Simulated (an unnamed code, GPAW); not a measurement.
# Work function of Na/W(110) at several levels, part 2 of 3

Wanted: work functions and dipole of Na/W(110).

GPAW 26.7.0 and the unnamed code; unnamed-code plane waves; slab in vacuum with a dipole correction, relaxation (the session's first sound run).

So far, upper work function (eV): step 2 (relaxation) 1.82.

### Step 3. Plane waves, PBE

The work function is the vacuum plateau of the electrostatic potential less the Fermi level; a dipole layer lets the two faces have plateaus of their own.

This step: GPAW, PAW setups; slab in vacuum (GPAW 26.7.0).

The input, run.py:

```python
import json
import numpy as np
from ase import Atoms
from gpaw import GPAW, PW

slab = Atoms(
    ['W', 'W', 'W', 'W', 'W', 'W', 'W', 'W', 'W', 'W', 'W', 'W', 'W', 'W', 'W', 'W', 'Na'],
    positions=[
        [0.00000, 0.00000, 9.00000],
        [2.23446, 0.00000, 11.23446],
        [-0.00000, 0.00000, 13.50177],
        [2.22609, 0.00000, 15.72748],
        [2.23446, 1.58000, 9.00000],
        [4.46891, 1.58000, 11.23446],
        [2.23446, 1.58000, 13.50300],
        [4.46891, 1.56564, 15.69321],
        [2.23446, -1.58000, 9.00000],
        [4.46891, -1.58000, 11.23446],
        [2.23446, -1.58000, 13.50300],
        [4.46891, -1.56564, 15.69321],
        [4.46891, 0.00000, 9.00000],
        [6.70337, 0.00000, 11.23446],
        [4.46891, 0.00000, 13.49267],
        [6.71174, 0.00000, 15.72748],
        [-0.00000, -0.00000, 18.37619]],
    cell=[[4.46891, -3.16, 0.0], [4.46891, 3.16, 0.0], [0.0, 0.0, 27.76356]],
    pbc=[True, True, False])

slab.calc = GPAW(mode=PW(400), xc='PBE', kpts={'size': (6, 6, 1), 'gamma': True},
                 occupations={'name': 'fermi-dirac', 'width': 0.1}, nbands='160%',
                 convergence={'density': 1e-05}, maxiter=200,
                 poissonsolver={'dipolelayer': 'xy'},
                 symmetry={'tolerance': 1e-3}, txt='slab.txt')
result = {}
energy = slab.get_potential_energy()
fermi = slab.calc.get_fermi_level()
v = slab.calc.get_electrostatic_potential().mean((0, 1)) - fermi
n = slab.calc.get_pseudo_density().mean((0, 1))
L = slab.cell[2, 2]
z = np.arange(len(v)) * L / len(v)
low, high = slab.positions[:, 2].min(), slab.positions[:, 2].max()
below, above = np.interp([low - 6.8, high + 6.8], z, v)
slopes = [np.interp(x, z, np.gradient(v, z)) for x in (low - 6.8, high + 6.8)]
eps = np.array([[slab.calc.get_eigenvalues(k, s) for k in range(len(slab.calc.get_ibz_k_points()))]
                for s in range(slab.calc.get_number_of_spins())]) - fermi
top, bottom = eps[eps < 0].max(), eps[eps > 0].min()
dipole = slab.get_dipole_moment()[2]
print(f'energy {energy:.4f} eV, Fermi level {fermi:.4f} eV, dipole {dipole:.5f} e A')
print(f'potential 6.8 A off the faces, from the Fermi level: lower {below:.4f} eV, upper {above:.4f} eV')
print(f'slope of the potential there: lower {slopes[0]:.5f}, upper {slopes[1]:.5f} eV/A')
print(f'nearest levels on the mesh: {top:.4f} and {bottom:.4f} eV')
print('magnetic moment', round(slab.get_magnetic_moment(), 3))
result.update(energy=energy, fermi=fermi, dipole=dipole, below=below, above=above, slopes=slopes, edges=[top, bottom],
              z=z.tolist(), v=v.tolist(), n=n.tolist(), positions=slab.positions.tolist(),
              forces=slab.get_forces(apply_constraint=False).tolist(), moments=slab.get_magnetic_moments().tolist())
json.dump(result, open('result.json', 'w'))
```

On the command line:

```console
$ OMP_NUM_THREADS=1 OPENBLAS_NUM_THREADS=1 python run.py
```

The program printed:

```text
energy -175.6513 eV, Fermi level 2.6675 eV, dipole 0.48124 e A
potential 6.8 A off the faces, from the Fermi level: lower 4.8973 eV, upper 1.8157 eV
slope of the potential there: lower 0.00017, upper 0.00110 eV/A
nearest levels on the mesh: -0.0112 and 0.0035 eV
magnetic moment 0.0
```

Numbers from this step:

| Item | Value |
| --- | --- |
| dipole along the normal | 0.4812 e·Å |
| levels nearest the Fermi level on the mesh | -0.01125, 0.003544 eV from the Fermi level |
| upper work function | 1.816 eV |
| lower work function | 4.897 eV |

The electrostatic potential energy of an electron (without an applied field's), less the Fermi level, planar mean oscillates, so the rows of the table below give means over windows of 1 Å about each position, cut where the curve ends. Its maxima inside the range that stand out by 2 % of the span (Å: eV): 1.3: 4.90, 10.1: -2.75, 12.3: -2.63, 14.6: -2.95, 17.5: 2.72. Its minima: 9.0: -29.1, 11.2: -29.8, 13.5: -29.8, 15.7: -29.2, 18.5: 0.347.

Electrostatic potential energy of an electron (without an applied field's), less the Fermi level, planar mean against z; means over each step:

| z (Å) | electrostatic potential energy of an electron (without an applied field's), less the Fermi level, planar mean (eV) |
| --- | --- |
| 0 | 4.33 |
| 1 | 4.90 |
| 2 | 4.90 |
| 3 | 4.90 |
| 4 | 4.90 |
| 5 | 4.89 |
| 6 | 4.83 |
| 7 | 4.15 |
| 8 | -3.10 |
| 9 | -23.6 |
| 10 | -5.99 |
| 11 | -22.1 |
| 12 | -9.47 |
| 13 | -16.1 |
| 14 | -16.1 |
| 15 | -10.6 |
| 16 | -20.5 |
| 17 | 0.450 |
| 18 | 1.49 |
| 19 | 0.973 |
| 20 | 1.64 |
| 21 | 1.78 |
| 22 | 1.81 |
| 23 | 1.81 |
| 24 | 1.82 |
| 25 | 1.82 |
| 26 | 1.82 |
| 27 | 1.85 |

The pseudo valence density, planar mean oscillates, so the rows of the table below give means over windows of 2.26 Å about each position, cut where the curve ends. Its maxima inside the range that stand out by 2 % of the span (Å: e/Å³): 9.0: 1.84, 11.3: 1.81, 13.6: 1.81, 15.6: 1.81, 18.3: 0.300. Its minima: 10.1: 0.356, 12.3: 0.339, 14.6: 0.365, 17.7: 0.0551.

Pseudo valence density, planar mean against z; means over each step:

| z (Å) | pseudo valence density, planar mean (e/Å³) |
| --- | --- |
| 3.39 | 8.0e-6 |
| 5.65 | 0.00211 |
| 7.91 | 0.470 |
| 10.17 | 0.896 |
| 12.43 | 0.873 |
| 14.69 | 0.915 |
| 16.95 | 0.379 |
| 19.21 | 0.0847 |
| 21.47 | 3.4e-4 |
| 23.73 | 1.0e-5 |

Force by atom:

| atom | x (eV/Å) | y (eV/Å) | z (eV/Å) | size |
| --- | --- | --- | --- | --- |
| W1 | 0.000 | 0.000 | 0.377 | 0.377 |
| W2 | -0.002 | 0.000 | -0.360 | 0.360 |
| W3 | 0.000 | 0.000 | 0.006 | 0.006 |
| W4 | 0.004 | 0.000 | -0.011 | 0.012 |
| W5 | 0.000 | 0.000 | 0.383 | 0.383 |
| W6 | 0.000 | 0.018 | -0.384 | 0.384 |
| W7 | 0.000 | 0.000 | 0.007 | 0.007 |
| W8 | 0.000 | -0.015 | -0.016 | 0.022 |
| W9 | 0.000 | 0.000 | 0.383 | 0.383 |
| W10 | 0.000 | -0.018 | -0.384 | 0.384 |
| W11 | 0.000 | 0.000 | 0.007 | 0.007 |
| W12 | 0.000 | 0.015 | -0.016 | 0.022 |
| W13 | 0.000 | 0.000 | 0.383 | 0.383 |
| W14 | 0.002 | 0.000 | -0.360 | 0.360 |
| W15 | 0.000 | 0.000 | 0.005 | 0.005 |
| W16 | -0.004 | 0.000 | -0.011 | 0.012 |
| Na17 | 0.000 | 0.000 | -0.016 | 0.016 |

The potential is flat to 0.001 eV/Å where it is read, so the vacuum is wide enough. The geometry is the other program's minimum; here the largest force on a free atom is 0.022 eV/Å.

### Step 4. Self-consistent run: xc = "revPBE"

The same geometry under revPBE, to see how far the functional moves the levels against the vacuum.

Edit run.py of step 3 so:

```diff
@@ -28,3 +28,3 @@
 
-slab.calc = GPAW(mode=PW(400), xc='PBE', kpts={'size': (6, 6, 1), 'gamma': True},
+slab.calc = GPAW(mode=PW(400), xc='revPBE', kpts={'size': (6, 6, 1), 'gamma': True},
                  occupations={'name': 'fermi-dirac', 'width': 0.1}, nbands='160%',
```

The program printed:

```text
energy -168.9482 eV, Fermi level 2.7694 eV, dipole 0.48520 e A
potential 6.8 A off the faces, from the Fermi level: lower 4.7853 eV, upper 1.6784 eV
slope of the potential there: lower 0.00017, upper 0.00114 eV/A
nearest levels on the mesh: -0.0127 and 0.0097 eV
magnetic moment 0.0
```

This step gave:

- dipole along the normal: 0.4852 e·Å
- levels nearest the Fermi level on the mesh: -0.01274, 0.009730 eV from the Fermi level
- upper work function: 1.678 eV
- lower work function: 4.785 eV

The electrostatic potential energy of an electron (without an applied field's), less the Fermi level, planar mean oscillates, so the rows of the table below give means over windows of 1 Å about each position, cut where the curve ends. Its maxima inside the range that stand out by 2 % of the span (Å: eV): 1.3: 4.79, 10.1: -2.82, 12.3: -2.69, 14.6: -3.02, 17.5: 2.63. Its minima: 9.0: -29.2, 11.2: -29.8, 13.5: -29.8, 15.7: -29.3, 18.5: 0.229.

Electrostatic potential energy of an electron (without an applied field's), less the Fermi level, planar mean against z; means over each step:

z (Å), electrostatic potential energy of an electron (without an applied field's), less the Fermi level, planar mean (eV) and a bar from the least value:
```
        0        4.2 #############################
        1        4.8 ##############################
        2        4.8 ##############################
        3        4.8 ##############################
        4        4.8 ##############################
        5        4.8 ##############################
        6        4.7 ##############################
        7        4.0 #############################
        8       -3.2 ######################
        9      -23.7 
       10       -6.1 ###################
       11      -22.2 ##
       12       -9.5 ###############
       13      -16.1 ########
       14      -16.2 ########
       15      -10.7 ##############
       16      -20.6 ###
       17        0.4 #########################
       18        1.4 ##########################
       19        0.8 ##########################
       20        1.5 ###########################
       21        1.6 ###########################
       22        1.7 ###########################
       23        1.7 ###########################
       24        1.7 ###########################
       25        1.7 ###########################
       26        1.7 ###########################
       27        1.7 ###########################
```

The pseudo valence density, planar mean oscillates, so the rows of the table below give means over windows of 2.26 Å about each position, cut where the curve ends. Its maxima inside the range that stand out by 2 % of the span (Å: e/Å³): 9.0: 1.84, 11.3: 1.81, 13.6: 1.81, 15.6: 1.81, 18.3: 0.300. Its minima: 10.1: 0.356, 12.3: 0.339, 14.6: 0.365, 17.7: 0.0550.

The pseudo valence density, planar mean by z; means over each step:

| z (Å) | pseudo valence density, planar mean (e/Å³) |
| --- | --- |
| 3.39 | 8.5e-6 |
| 5.65 | 0.00206 |
| 7.91 | 0.470 |
| 10.17 | 0.896 |
| 12.43 | 0.873 |
| 14.69 | 0.915 |
| 16.95 | 0.379 |
| 19.21 | 0.0847 |
| 21.47 | 3.4e-4 |
| 23.73 | 1.2e-5 |

Force by atom:

| atom | x (eV/Å) | y (eV/Å) | z (eV/Å) | size |
| --- | --- | --- | --- | --- |
| W1 | 0.000 | 0.000 | 0.242 | 0.242 |
| W2 | -0.002 | 0.000 | -0.355 | 0.355 |
| W3 | 0.000 | 0.000 | -0.008 | 0.008 |
| W4 | 0.012 | 0.000 | 0.120 | 0.120 |
| W5 | 0.000 | 0.000 | 0.246 | 0.246 |
| W6 | 0.000 | 0.020 | -0.381 | 0.381 |
| W7 | 0.000 | 0.000 | -0.005 | 0.005 |
| W8 | 0.000 | -0.028 | 0.093 | 0.098 |
| W9 | 0.000 | 0.000 | 0.246 | 0.246 |
| W10 | 0.000 | -0.020 | -0.381 | 0.381 |
| W11 | 0.000 | 0.000 | -0.005 | 0.005 |
| W12 | 0.000 | 0.028 | 0.093 | 0.098 |
| W13 | 0.000 | 0.000 | 0.247 | 0.247 |
| W14 | 0.002 | 0.000 | -0.355 | 0.355 |
| W15 | 0.000 | 0.000 | -0.003 | 0.003 |
| W16 | -0.012 | 0.000 | 0.120 | 0.120 |
| Na17 | 0.000 | 0.000 | 0.077 | 0.077 |

The upper face's work function is 1.678 eV, against 1.816 eV in the first plane-wave PBE run at this geometry.

### Step 5. Self-consistent run: xc = "RPBE"

The same geometry under RPBE, to see how far the functional moves the levels against the vacuum.

Edit run.py of step 4 so:

```diff
@@ -28,3 +28,3 @@
 
-slab.calc = GPAW(mode=PW(400), xc='revPBE', kpts={'size': (6, 6, 1), 'gamma': True},
+slab.calc = GPAW(mode=PW(400), xc='RPBE', kpts={'size': (6, 6, 1), 'gamma': True},
                  occupations={'name': 'fermi-dirac', 'width': 0.1}, nbands='160%',
```

The program printed:

```text
energy -167.4010 eV, Fermi level 2.7679 eV, dipole 0.47496 e A
potential 6.8 A off the faces, from the Fermi level: lower 4.7704 eV, upper 1.7291 eV
slope of the potential there: lower 0.00017, upper 0.00112 eV/A
nearest levels on the mesh: -0.0132 and 0.0104 eV
magnetic moment 0.0
```

Numbers from this step:

```yaml
dipole_along_the_normal: 0.4750 e·Å
levels_nearest_the_fermi_level_on_the_mesh: -0.01317, 0.01043 eV from the Fermi level
upper_work_function: 1.729 eV
lower_work_function: 4.770 eV
```

The electrostatic potential energy of an electron (without an applied field's), less the Fermi level, planar mean oscillates, so the rows of the table below give means over windows of 1 Å about each position, cut where the curve ends. Its maxima inside the range that stand out by 2 % of the span (Å: eV): 1.3: 4.77, 10.1: -2.85, 12.3: -2.72, 14.6: -3.05, 17.5: 2.61. Its minima: 9.0: -29.2, 11.2: -29.9, 13.5: -29.8, 15.7: -29.3, 18.5: 0.234.

The electrostatic potential energy of an electron (without an applied field's), less the Fermi level, planar mean by z; means over each step:

z (Å), electrostatic potential energy of an electron (without an applied field's), less the Fermi level, planar mean (eV) and a bar from the least value:
```
        0        4.2 #############################
        1        4.8 ##############################
        2        4.8 ##############################
        3        4.8 ##############################
        4        4.8 ##############################
        5        4.8 ##############################
        6        4.7 ##############################
        7        4.0 #############################
        8       -3.2 ######################
        9      -23.7 
       10       -6.1 ###################
       11      -22.2 ##
       12       -9.6 ###############
       13      -16.1 ########
       14      -16.2 ########
       15      -10.7 ##############
       16      -20.6 ###
       17        0.4 #########################
       18        1.4 ##########################
       19        0.9 ##########################
       20        1.5 ###########################
       21        1.7 ###########################
       22        1.7 ###########################
       23        1.7 ###########################
       24        1.7 ###########################
       25        1.7 ###########################
       26        1.7 ###########################
       27        1.8 ###########################
```

The upper face's work function is 1.729 eV, against 1.816 eV in the first plane-wave PBE run at this geometry.

### Step 6. Self-consistent run: xc = "LDA"

The same geometry under LDA, to see how far the functional moves the levels against the vacuum.

Edit run.py of step 5 so:

```diff
@@ -28,3 +28,3 @@
 
-slab.calc = GPAW(mode=PW(400), xc='RPBE', kpts={'size': (6, 6, 1), 'gamma': True},
+slab.calc = GPAW(mode=PW(400), xc='LDA', kpts={'size': (6, 6, 1), 'gamma': True},
                  occupations={'name': 'fermi-dirac', 'width': 0.1}, nbands='160%',
```

The program printed:

```text
energy -193.7197 eV, Fermi level 2.4072 eV, dipole 0.49414 e A
potential 6.8 A off the faces, from the Fermi level: lower 5.1554 eV, upper 1.9912 eV
slope of the potential there: lower 0.00018, upper 0.00110 eV/A
nearest levels on the mesh: -0.0036 and 0.0060 eV
magnetic moment 0.0
```

Numbers from this step:

* dipole along the normal: 0.4941 e·Å
* levels nearest the Fermi level on the mesh: -0.003603, 0.005957 eV from the Fermi level
* upper work function: 1.991 eV
* lower work function: 5.155 eV

The upper face's work function is 1.991 eV, against 1.816 eV in the first plane-wave PBE run at this geometry.

### Step 7. Real-space grid: mode = "fd"

A real-space grid is a second complete basis, so it checks the plane-wave result.

Edit run.py of step 6 so:

```diff
@@ -3,3 +3,3 @@
 from ase import Atoms
-from gpaw import GPAW, PW
+from gpaw import GPAW
 
@@ -28,3 +28,3 @@
 
-slab.calc = GPAW(mode=PW(400), xc='LDA', kpts={'size': (6, 6, 1), 'gamma': True},
+slab.calc = GPAW(mode='fd', h=0.18, xc='PBE', kpts={'size': (6, 6, 1), 'gamma': True},
                  occupations={'name': 'fermi-dirac', 'width': 0.1}, nbands='160%',
```

The program printed:

```text
energy -176.0948 eV, Fermi level -3.3563 eV, dipole 0.48068 e A
potential 6.8 A off the faces, from the Fermi level: lower 4.8962 eV, upper 1.8164 eV
slope of the potential there: lower -0.00001, upper 0.00006 eV/A
nearest levels on the mesh: -0.0109 and 0.0038 eV
magnetic moment 0.0
```

Numbers from this step:

```yaml
dipole_along_the_normal: 0.4807 e·Å
levels_nearest_the_fermi_level_on_the_mesh: -0.01085, 0.003840 eV from the Fermi level
upper_work_function: 1.816 eV
lower_work_function: 4.896 eV
```

The electrostatic potential energy of an electron (without an applied field's), less the Fermi level, planar mean oscillates, so the rows of the table below give means over windows of 1 Å about each position, cut where the curve ends. Its maxima inside the range that stand out by 2 % of the span (Å: eV): 0.3: 4.90, 10.1: -2.74, 12.4: -2.60, 14.6: -2.96, 17.4: 2.72. Its minima: 9.0: -29.3, 11.2: -29.8, 13.5: -29.8, 15.8: -29.1, 18.5: 0.348.

Electrostatic potential energy of an electron (without an applied field's), less the Fermi level, planar mean against z; means over each step:

| z (Å) | electrostatic potential energy of an electron (without an applied field's), less the Fermi level, planar mean (eV) |
| --- | --- |
| 0 | 4.76 |
| 1 | 4.90 |
| 2 | 4.90 |
| 3 | 4.90 |
| 4 | 4.90 |
| 5 | 4.89 |
| 6 | 4.83 |
| 7 | 4.14 |
| 8 | -3.10 |
| 9 | -23.7 |
| 10 | -5.97 |
| 11 | -22.1 |
| 12 | -9.45 |
| 13 | -16.1 |
| 14 | -16.1 |
| 15 | -10.6 |
| 16 | -20.6 |
| 17 | 0.460 |
| 18 | 1.49 |
| 19 | 0.974 |
| 20 | 1.64 |
| 21 | 1.78 |
| 22 | 1.81 |
| 23 | 1.81 |
| 24 | 1.82 |
| 25 | 1.82 |
| 26 | 1.82 |
| 27 | 1.82 |

The upper face's work function is 1.816 eV, against 1.816 eV in the first plane-wave PBE run at this geometry.

### Step 8. All levels side by side

Results by setting:

| no. | run | upper work function (eV) | lower work function (eV) |
| --- | --- | --- | --- |
| 1 | pw | 1.816 | 4.897 |
| 2 | revPBE | 1.678 | 4.785 |
| 3 | RPBE | 1.729 | 4.770 |
| 4 | LDA | 1.991 | 5.155 |
| 5 | fd | 1.816 | 4.896 |

(Continued in part 3 of 3.)

[Logs are printed without paths, hosts, clocks, repeated set-up lines and the standing remarks that a program may print on its own settings, such as how far it seeks lower states.]

[Hosts, paths, dates, database ids (printed as entryN), source tags and the programs' standing remarks are cut or masked in the printed files.]
